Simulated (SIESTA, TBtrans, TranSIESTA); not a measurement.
# Li chain with one bond drawn out by 0.3 Å: electron transport, first of a series, part 3 of 3

How does the conductance change along a series of junctions, the first being Li chain with one bond drawn out by 0.3 Å? The current runs along the third cell vector; the first and last atoms are layers of the leads.

SIESTA 5.4.2, TranSIESTA 5.4.2 and TBtrans 5.4.2; PBE, numerical atomic orbitals (DZP), PseudoDojo norm-conserving files converted to PSML; Green functions with half-infinite leads (the session's first sound run).

So far, transmission at the Fermi level: step 4 (transmission at zero bias, case stretch 0.3 Å) 0.988; step 6 (another cell, case stretch 0.7 Å) 0.932; step 8 (another cell, case stretch 1.2 Å) 0.792. Also open channels of the lead: step 4 0.999; step 8 0.999.

**10. Transmission at zero bias, case stretch 1.8 Å**

This step: PBE, numerical atomic orbitals (DZP), PseudoDojo norm-conserving files converted to PSML; open system by non-equilibrium Green functions (TBtrans 5.4.2).

TBT.fdf

```
TS.Voltage 0 eV
%block TBT.k
  1 0 0 0.0
  0 1 0 0.0
  0 0 1 0.0
%endblock TBT.k
%block TBT.Contour.line
  from -2.0125 eV to 2.0125 eV
  delta 0.025 eV
  method mid-rule
%endblock TBT.Contour.line
TBT.T.Bulk true
TBT.DOS.Gf true
TBT.T.Eig 3
TBT.Elecs.Eta 0.0001 eV
TBT.DOS.A true
TBT.Current.Orb true
%include DEV.fdf
```

The run is started by

```sh
> OMP_NUM_THREADS=1 mpirun -n 2 tbtrans TBT.fdf > s3.tbt0.out
```

What it wrote:

```text
[set-up: chosen lines alone; mixer, timer, moment and ruler lines and repeats of a warning are left out throughout]
                           *  WELCOME TO TBtrans  *
reinit: Reading from file TBT.fdf
reinit: System Label: DEV
tbt: Number of transport k-points = 1
tbt: Electronic temperature (reference)             =  300.0000 K
tbt: No applied bias
tbt:           >> Electrodes <<
tbt: >> Left
tbt:   Chemical shift                               =    0.000000 eV
tbt:   Electronic temperature                       =  300.000000 K
[...]
tbt:   Electronic temperature                       =  300.000000 K
tbt:   Electrode self-energy imaginary Eta          =  0.1000E-03 eV
ts:              >> TBtrans contour <<
 Left principal cell is perfect!
 Right principal cell is perfect!
Region (4): [A]-device
  [ 4 -- 7 ]
  [ 1 -- 3 ]
  [ 4 -- 5 ]
  [ 8 -- 10 ]
  [ 6 -- 7 ]
Region (3): [TRI] device region
tbt: [memory] sum of electrode and sparse: 142.609 kB
tbt: Estimated file size of DEV.TBT.nc: 668.480 kB
[...]
Currents (ensure entire Fermi function window):
Left -> Right, V [V] / I [A]:  0.00000     V /  0.00000     A
Left -> Right, V [V] / P [W]:  0.00000     V /  0.00000     W
```

The job ended after 1.1 s (2 MPI ranks of Intel Xeon Platinum 8259CL at 2.50GHz (Skylake/Cascade Lake), shared host; peak memory 0.2 GiB).

One spin; set to 0 where a lead has no channel. Transmission against energy, zero at the Fermi level:

```
energy (eV)  transmission
     -2.000             0
     -1.900             0
     -1.800             0
     -1.700             0
     -1.600             0
     -1.500             0
     -1.400             0
     -1.300             0
     -1.200             0
     -1.100             0
     -1.000             0
     -0.900             0
     -0.800             0
     -0.700        0.0846
     -0.600         0.186
     -0.500         0.268
     -0.400         0.347
     -0.300         0.418
     -0.200         0.476
     -0.100         0.521
      0.000         0.557
      0.100         0.586
      0.200         0.614
      0.300         0.643
      0.400         0.677
      0.500         0.717
      0.600         0.765
      0.700         0.821
      0.800         0.882
      0.900         0.941
      1.000         0.987
      1.075         1.000
      1.100         0.998
      1.200         0.947
      1.300         0.805
      1.400         0.553
      1.500         0.317
      1.600         0.699
      1.700         0.773
      1.775         0.780
      1.800         0.779
      1.900         0.765
      2.000         0.744
```

The conductance is 0.556 G0, 0.56 times that of the case stretch 0.3 Å. At the Fermi level one eigenchannel carries it, with T = 0.56.

**11. The junction at zero bias, case stretch 2.5 Å**

This step: PBE, numerical atomic orbitals (DZP), PseudoDojo norm-conserving files converted to PSML; open system by non-equilibrium Green functions (TranSIESTA 5.4.2).

Changed here: stretch 2.5 Å.

DEV.fdf

```
SystemLabel DEV
NumberOfAtoms 10
NumberOfSpecies 1
%block ChemicalSpeciesLabel
  1 3 Li
%endblock ChemicalSpeciesLabel
LatticeConstant 1.0 Ang
%block LatticeVectors
  9.000000 0.000000 0.000000
  0.000000 9.000000 0.000000
  0.000000 0.000000 32.000000
%endblock LatticeVectors
AtomicCoordinatesFormat Ang
%block AtomicCoordinatesAndAtomicSpecies
  4.500000 4.500000 1.475000 1
  4.500000 4.500000 4.425000 1
  4.500000 4.500000 7.375000 1
  4.500000 4.500000 10.325000 1
  4.500000 4.500000 13.275000 1
  4.500000 4.500000 18.725000 1
  4.500000 4.500000 21.675000 1
  4.500000 4.500000 24.625000 1
  4.500000 4.500000 27.575000 1
  4.500000 4.500000 30.525000 1
%endblock AtomicCoordinatesAndAtomicSpecies
XC.Functional GGA
XC.Authors PBE
PAO.BasisSize DZP
PAO.EnergyShift 0.01 Ry
PAO.SplitNorm 0.15
Mesh.Cutoff 300 Ry
ElectronicTemperature 300 K
Spin non-polarized
MaxSCFIterations 200
SCF.MustConverge true
SCF.DM.Tolerance 0.002
SCF.H.Tolerance 0.03 eV
TS.SCF.DM.Tolerance 0.0001
TS.SCF.H.Tolerance 2.205e-04 Ry
SCF.Mixer.Method Pulay
SCF.Mixer.Weight 0.1
SCF.Mixer.History 10
WriteMullikenPop 1
PAO.Polarization.NonPerturbative true
%block kgrid.MonkhorstPack
  1 0 0 0.0
  0 1 0 0.0
  0 0 5 0.0
%endblock kgrid.MonkhorstPack
%block TS.Elecs
  Left
  Right
%endblock TS.Elecs
%block TS.Elec.Left
  HS ELEC.TSHS
  chemical-potential Left
  semi-inf-direction -A3
  electrode-position 1
  bulk true
  Eta 0.0001 eV
  Out-of-core true
  tbt.Out-of-core false
%endblock TS.Elec.Left
%block TS.Elec.Right
  HS ELEC.TSHS
  chemical-potential Right
  semi-inf-direction +A3
  electrode-position end -1
  bulk true
  Eta 0.0001 eV
  Out-of-core true
  tbt.Out-of-core false
%endblock TS.Elec.Right
%block TS.ChemPots
  Left
  Right
%endblock TS.ChemPots
%block TS.ChemPot.Left
  mu V/2
  contour.eq
    begin
      C-Left
      T-Left
    end
%endblock TS.ChemPot.Left
%block TS.Contour.C-Left
  part circle
  from -70.0 eV + V/2 to -10 kT + V/2
  points 40
  method g-legendre
%endblock TS.Contour.C-Left
%block TS.Contour.T-Left
  part tail
  from prev to inf
  points 10
  method g-fermi
%endblock TS.Contour.T-Left
%block TS.ChemPot.Right
  mu -V/2
  contour.eq
    begin
      C-Right
      T-Right
    end
%endblock TS.ChemPot.Right
%block TS.Contour.C-Right
  part circle
  from -70.0 eV - V/2 to -10 kT - V/2
  points 40
  method g-legendre
%endblock TS.Contour.C-Right
%block TS.Contour.T-Right
  part tail
  from prev to inf
  points 10
  method g-fermi
%endblock TS.Contour.T-Right
TS.Elecs.Neglect.Principal true
TS.Contours.Eq.Pole 2.5 eV
%block TS.Contours.nEq
  neq
%endblock TS.Contours.nEq
%block TS.Contour.nEq.neq
  part line
  from -|V|/2 - 5 kT to |V|/2 + 5 kT
  delta 0.02 eV
  method mid-rule
%endblock TS.Contour.nEq.neq
SaveElectrostaticPotential true
DM.UseSaveDM true
SolutionMethod transiesta
TS.Voltage 0 eV
TS.SCF.dQ.Converge false
TS.Contours.nEq.Eta 0.005 eV
```

The run is started by

```sh
> OMP_NUM_THREADS=1 mpirun -n 2 siesta DEV.fdf > s4.scf0.out
```

What it wrote:

```text
[...]
initatomlists: Number of atoms, orbitals, and projectors:     10    60    80
siesta: k-grid: Number of k-points = 3
ts: Voltage                                         =    0.0000 Volts
Attempting to read DM, EDM from TSDE file... Failed...
Attempting to read DM from file... Failed...
InitMesh: MESH = 96 x 96 x 360 = 3317760
[...]
iscf     Eharris(eV)        E_KS(eV)     FreeEng(eV)     dDmax    Ef(eV) dHmax(eV)
[...]
ts-scf:    7    -2031.519800    -2031.529852    -2031.529852  0.000922 -3.427578  0.004944
[...]
mix: Pulay -- inversion failed, > SVD [rank/size] 5 / 8
ts-q:    11.531     8.494     0.480     8.494     0.480  0.566E-02
ts-scf:   10    -2031.531336    -2031.531448    -2031.531448  0.000006 -3.427578  0.000008
[...]
SCF Convergence by DM+H criterion
max |DM_out - DM_in|         :     0.0000057150
max |H_out - H_in|      (eV) :     0.0000079459
     Q(TS) - Q(dev)          :     0.0056561568
SCF cycle converged after 10 iterations
Total charge                  [Q]  :     30.00566
Excess charge                [dQ]  :  5.65616E-03
siesta:         Total =   -1946.910841
siesta:         Fermi =      -3.427578
dhscf: Vacuum level (max, mean) =   -0.112976   -0.254304 eV
Job completed
```

Wall time 1.7 min (2 MPI ranks); peak memory 0.81 GiB.

The open region is not held to a fixed charge; it ends 0.0057 electron over neutrality, which is small.

**12. Transmission at zero bias, case stretch 2.5 Å**

This step: PBE, numerical atomic orbitals (DZP), PseudoDojo norm-conserving files converted to PSML; open system by non-equilibrium Green functions (TBtrans 5.4.2).

TBT.fdf is that of step 10.

The run is started by

```sh
> OMP_NUM_THREADS=1 mpirun -n 2 tbtrans TBT.fdf > s4.tbt0.out
```

What it wrote:

```text
[set-up: chosen lines alone; mixer, timer, moment and ruler lines and repeats of a warning are left out throughout]
                           *  WELCOME TO TBtrans  *
reinit: Reading from file TBT.fdf
reinit: System Label: DEV
tbt: Number of transport k-points = 1
tbt: Electronic temperature (reference)             =  300.0000 K
tbt: No applied bias
tbt:           >> Electrodes <<
tbt: >> Left
tbt:   Chemical shift                               =    0.000000 eV
tbt:   Electronic temperature                       =  300.000000 K
[...]
tbt:   Electronic temperature                       =  300.000000 K
tbt:   Electrode self-energy imaginary Eta          =  0.1000E-03 eV
ts:              >> TBtrans contour <<
 Left principal cell is perfect!
 Right principal cell is perfect!
Region (4): [A]-device
  [ 4 -- 7 ]
  [ 1 -- 3 ]
  [ 4 -- 5 ]
  [ 8 -- 10 ]
  [ 6 -- 7 ]
Region (3): [TRI] device region
tbt: [memory] sum of electrode and sparse: 141.594 kB
tbt: Estimated file size of DEV.TBT.nc: 655.824 kB
[...]
Currents (ensure entire Fermi function window):
Left -> Right, V [V] / I [A]:  0.00000     V /  0.00000     A
Left -> Right, V [V] / P [W]:  0.00000     V /  0.00000     W
```

It took 1.1 s on 2 MPI ranks; peak memory 0.2 GiB.

One spin; set to 0 where a lead has no channel. Transmission against energy, zero at the Fermi level:

| energy (eV) | transmission |
| --- | --- |
| -2.000 | 0 |
| -1.900 | 0 |
| -1.800 | 0 |
| -1.700 | 0 |
| -1.600 | 0 |
| -1.500 | 0 |
| -1.400 | 0 |
| -1.300 | 0 |
| -1.200 | 0 |
| -1.100 | 0 |
| -1.000 | 0 |
| -0.900 | 0 |
| -0.800 | 0 |
| -0.700 | 0.0272 |
| -0.600 | 0.0618 |
| -0.500 | 0.0965 |
| -0.400 | 0.136 |
| -0.300 | 0.178 |
| -0.200 | 0.217 |
| -0.100 | 0.250 |
| 0.000 | 0.277 |
| 0.100 | 0.299 |
| 0.200 | 0.320 |
| 0.300 | 0.343 |
| 0.400 | 0.371 |
| 0.500 | 0.406 |
| 0.600 | 0.452 |
| 0.700 | 0.512 |
| 0.800 | 0.588 |
| 0.900 | 0.682 |
| 1.000 | 0.794 |
| 1.100 | 0.909 |
| 1.200 | 0.991 |
| 1.250 | 0.999 |
| 1.300 | 0.969 |
| 1.400 | 0.752 |
| 1.500 | 0.363 |
| 1.600 | 0.346 |
| 1.700 | 0.338 |
| 1.800 | 0.312 |
| 1.900 | 0.287 |
| 2.000 | 0.265 |

The conductance is 0.276 G0, 0.28 times that of the case stretch 0.3 Å. At the Fermi level one eigenchannel carries it, with T = 0.28. The thermopower is negative, since T(E) rises through the Fermi level.

**13. The junction at zero bias, box 9 × 9 × 32.7 Å, case stretch 3.2 Å**

This step: PBE, numerical atomic orbitals (DZP), PseudoDojo norm-conserving files converted to PSML; open system by non-equilibrium Green functions (TranSIESTA 5.4.2).

Changed here: stretch 3.2 Å.

Edit DEV.fdf of step 11 so:

```diff
@@ -10,3 +10,3 @@
   0.000000 9.000000 0.000000
-  0.000000 0.000000 32.000000
+  0.000000 0.000000 32.700000
 %endblock LatticeVectors
@@ -19,7 +19,7 @@
   4.500000 4.500000 13.275000 1
-  4.500000 4.500000 18.725000 1
-  4.500000 4.500000 21.675000 1
-  4.500000 4.500000 24.625000 1
-  4.500000 4.500000 27.575000 1
-  4.500000 4.500000 30.525000 1
+  4.500000 4.500000 19.425000 1
+  4.500000 4.500000 22.375000 1
+  4.500000 4.500000 25.325000 1
+  4.500000 4.500000 28.275000 1
+  4.500000 4.500000 31.225000 1
 %endblock AtomicCoordinatesAndAtomicSpecies
```

The run is started by

```sh
> OMP_NUM_THREADS=1 mpirun -n 2 siesta DEV.fdf > s5.scf0.out
```

What it wrote:

```text
[...]
initatomlists: Number of atoms, orbitals, and projectors:     10    60    80
siesta: k-grid: Number of k-points = 3
ts: Voltage                                         =    0.0000 Volts
Attempting to read DM, EDM from TSDE file... Failed...
Attempting to read DM from file... Failed...
InitMesh: MESH = 96 x 96 x 360 = 3317760
[...]
iscf     Eharris(eV)        E_KS(eV)     FreeEng(eV)     dDmax    Ef(eV) dHmax(eV)
[...]
ts-scf:    7    -2031.505037    -2031.511271    -2031.511271  0.000653 -3.427725  0.004676
[...]
ts-q:    11.537     8.495     0.476     8.495     0.476  0.633E-02
ts-scf:   10    -2031.512796    -2031.512835    -2031.512835  0.000002 -3.427725  0.000006
[...]
SCF Convergence by DM+H criterion
max |DM_out - DM_in|         :     0.0000016325
max |H_out - H_in|      (eV) :     0.0000058619
     Q(TS) - Q(dev)          :     0.0063255286
SCF cycle converged after 10 iterations
Total charge                  [Q]  :     30.00633
Excess charge                [dQ]  :  6.32553E-03
siesta:         Total =   -1946.886887
siesta:         Fermi =      -3.427725
dhscf: Vacuum level (max, mean) =   -0.115070   -0.315109 eV
Job completed
```

It took 86 s on 2 MPI ranks; peak memory 0.81 GiB.

The open region is not held to a fixed charge; it ends 0.0063 electron over neutrality, which is small.

**14. T(E) at 0 V, box 9 × 9 × 32.7 Å, case stretch 3.2 Å**

This step: PBE, numerical atomic orbitals (DZP), PseudoDojo norm-conserving files converted to PSML; open system by non-equilibrium Green functions (TBtrans 5.4.2).

TBT.fdf is that of step 12.

The run is started by

```sh
> OMP_NUM_THREADS=1 mpirun -n 2 tbtrans TBT.fdf > s5.tbt0.out
```

What it wrote:

```text
[set-up: chosen lines alone; mixer, timer, moment and ruler lines and repeats of a warning are left out throughout]
                           *  WELCOME TO TBtrans  *
reinit: Reading from file TBT.fdf
reinit: System Label: DEV
tbt: Number of transport k-points = 1
tbt: Electronic temperature (reference)             =  300.0000 K
tbt: No applied bias
tbt:           >> Electrodes <<
tbt: >> Left
tbt:   Chemical shift                               =    0.000000 eV
tbt:   Electronic temperature                       =  300.000000 K
[...]
tbt:   Electronic temperature                       =  300.000000 K
tbt:   Electrode self-energy imaginary Eta          =  0.1000E-03 eV
ts:              >> TBtrans contour <<
 Left principal cell is perfect!
 Right principal cell is perfect!
Region (4): [A]-device
  [ 4 -- 7 ]
  [ 1 -- 3 ]
  [ 4 -- 5 ]
  [ 8 -- 10 ]
  [ 6 -- 7 ]
Region (3): [TRI] device region
tbt: [memory] sum of electrode and sparse: 139.969 kB
tbt: Estimated file size of DEV.TBT.nc: 635.574 kB
[...]
Currents (ensure entire Fermi function window):
Left -> Right, V [V] / I [A]:  0.00000     V /  0.00000     A
Left -> Right, V [V] / P [W]:  0.00000     V /  0.00000     W
```

Wall time 1.1 s (2 MPI ranks); peak memory 0.2 GiB.

One spin; set to 0 where a lead has no channel. The transmission by energy, zero at the Fermi level:

```csv
energy (eV),transmission
-2.000,0
-1.900,0
-1.800,0
-1.700,0
-1.600,0
-1.500,0
-1.400,0
-1.300,0
-1.200,0
-1.100,0
-1.000,0
-0.900,0
-0.800,0
-0.700,0.00694
-0.600,0.0156
-0.500,0.0255
-0.400,0.0382
-0.300,0.0529
-0.200,0.0675
-0.100,0.0806
0.000,0.0915
0.100,0.101
0.200,0.109
0.300,0.119
0.400,0.130
0.500,0.144
0.600,0.164
0.700,0.190
0.800,0.225
0.900,0.274
1.000,0.343
1.100,0.440
1.200,0.577
1.300,0.763
1.400,0.965
1.450,0.996
1.500,0.841
1.600,0.115
1.700,0.0956
1.800,0.0808
1.900,0.0702
2.000,0.0620
```

The conductance is 0.0913 G0, 0.092 times that of the case stretch 0.3 Å. At the Fermi level one eigenchannel carries it, with T = 0.091. The thermopower is negative, since T(E) rises through the Fermi level. By hand: Mott's formula S = −(π²k²T/3e) d ln T/dE has the factor 7.33 µV/K × eV at 300 K; T(−0.05 eV) = 0.08629 and T(+0.05 eV) = 0.09625 give a slope of 1.09 per eV and S ≈ -8.00 µV/K, against -8.08 from the full integral.

**15. Comparing the runs**

The series side by side:

```
         case  conductance (G₀)  thermopower (μV/K)
stretch 0.3 Å            0.9883             -0.1731
stretch 0.7 Å            0.9320             -0.8533
stretch 1.2 Å            0.7917              -2.259
stretch 1.8 Å            0.5561              -4.267
stretch 2.5 Å            0.2760              -6.500
stretch 3.2 Å           0.09128              -8.076
```

The runs together. Table of transmission by energy, zero at the Fermi level:

| energy (eV) | stretch 0.3 Å | stretch 0.7 Å | stretch 1.2 Å | stretch 1.8 Å | stretch 2.5 Å | stretch 3.2 Å |
| --- | --- | --- | --- | --- | --- | --- |
| -2.000 | 0 | 0 | 0 | 0 | 0 | 0 |
| -1.800 | 0 | 0 | 0 | 0 | 0 | 0 |
| -1.600 | 0 | 0 | 0 | 0 | 0 | 0 |
| -1.400 | 0 | 0 | 0 | 0 | 0 | 0 |
| -1.200 | 0 | 0 | 0 | 0 | 0 | 0 |
| -1.000 | 0 | 0 | 0 | 0 | 0 | 0 |
| -0.800 | 0 | 0 | 0 | 0 | 0 | 0 |
| -0.600 | 0.926 | 0.693 | 0.407 | 0.186 | 0.0618 | 0.0156 |
| -0.400 | 0.969 | 0.843 | 0.613 | 0.347 | 0.136 | 0.0382 |
| -0.200 | 0.982 | 0.903 | 0.730 | 0.476 | 0.217 | 0.0675 |
| 0.000 | 0.988 | 0.932 | 0.792 | 0.557 | 0.277 | 0.0915 |
| 0.200 | 0.992 | 0.950 | 0.834 | 0.614 | 0.320 | 0.109 |
| 0.400 | 0.995 | 0.966 | 0.876 | 0.677 | 0.371 | 0.130 |
| 0.600 | 0.998 | 0.983 | 0.926 | 0.765 | 0.452 | 0.164 |
| 0.800 | 1.000 | 0.996 | 0.977 | 0.882 | 0.588 | 0.225 |
| 0.925 | 1.000 | 1.000 | 0.998 | 0.954 | 0.709 | 0.289 |
| 0.975 | 1.000 | 0.999 | 1.000 | 0.978 | 0.765 | 0.323 |
| 1.000 | 0.999 | 0.998 | 0.999 | 0.987 | 0.794 | 0.343 |
| 1.075 | 0.998 | 0.991 | 0.988 | 1.000 | 0.881 | 0.412 |
| 1.200 | 0.992 | 0.959 | 0.920 | 0.947 | 0.991 | 0.577 |
| 1.400 | 0.952 | 0.771 | 0.586 | 0.553 | 0.752 | 0.965 |
| 1.525 | 2.20 | 1.22 | 0.744 | 0.508 | 0.375 | 0.588 |
| 1.600 | 1.84 | 1.46 | 1.07 | 0.699 | 0.346 | 0.115 |
| 1.775 | 1.92 | 1.66 | 1.27 | 0.780 | 0.319 | 0.0841 |
| 1.800 | 1.92 | 1.67 | 1.28 | 0.779 | 0.312 | 0.0808 |
| 2.000 | 1.94 | 1.72 | 1.30 | 0.744 | 0.265 | 0.0620 |

**16. Trend over the series**

This step: conductance over a series of junctions (SIESTA post-processed).

The members are gathered to read the trend.

Conductance against stretch:

```
stretch (Å)  conductance (G0 = 2e²/h, a cell)
       0.30                             0.988
       0.70                             0.932
       1.20                             0.792
       1.80                             0.556
       2.50                             0.276
       3.20                            0.0913
```

The thermopower by stretch:

```csv
stretch (Å),thermopower (μV/K)
0.30,-0.173
0.70,-0.853
1.20,-2.26
1.80,-4.27
2.50,-6.50
3.20,-8.08
```

**17. Outcome**

- conductance, stretch 0.3 Å: 0.988 G₀
- conductance, stretch 3.2 Å: 0.0913 G₀

In words: The conductance goes from 0.988 to 0.0913 G0 as the stretch goes from 0.3 to 3.2 Å, falling at every step. In the case stretch 0.3 Å the junction passes 99 % of what the lead's channels allow, close to ballistic. The geometry stands as built, unrelaxed. The leads are evenly spaced chains of single atoms, an idealisation: real ones can dimerise or buckle, and some carry moments. Of the session's 19 records, 5 are not shown: repeated electrode runs and relaxations, cycles of the same form as earlier ones, some side tests of settings, or summaries that rest on unsound runs.

[Logs are printed without paths, hosts, clocks, repeated set-up lines and the standing remarks that a program may print on its own settings, such as how far it seeks lower states.]

[Hosts, paths, dates, database ids (printed as entryN), source tags and the programs' standing remarks are cut or masked in the printed files.]

[The hand estimate by Mott's formula is printed only where it lies within 25 % of the full integral.]
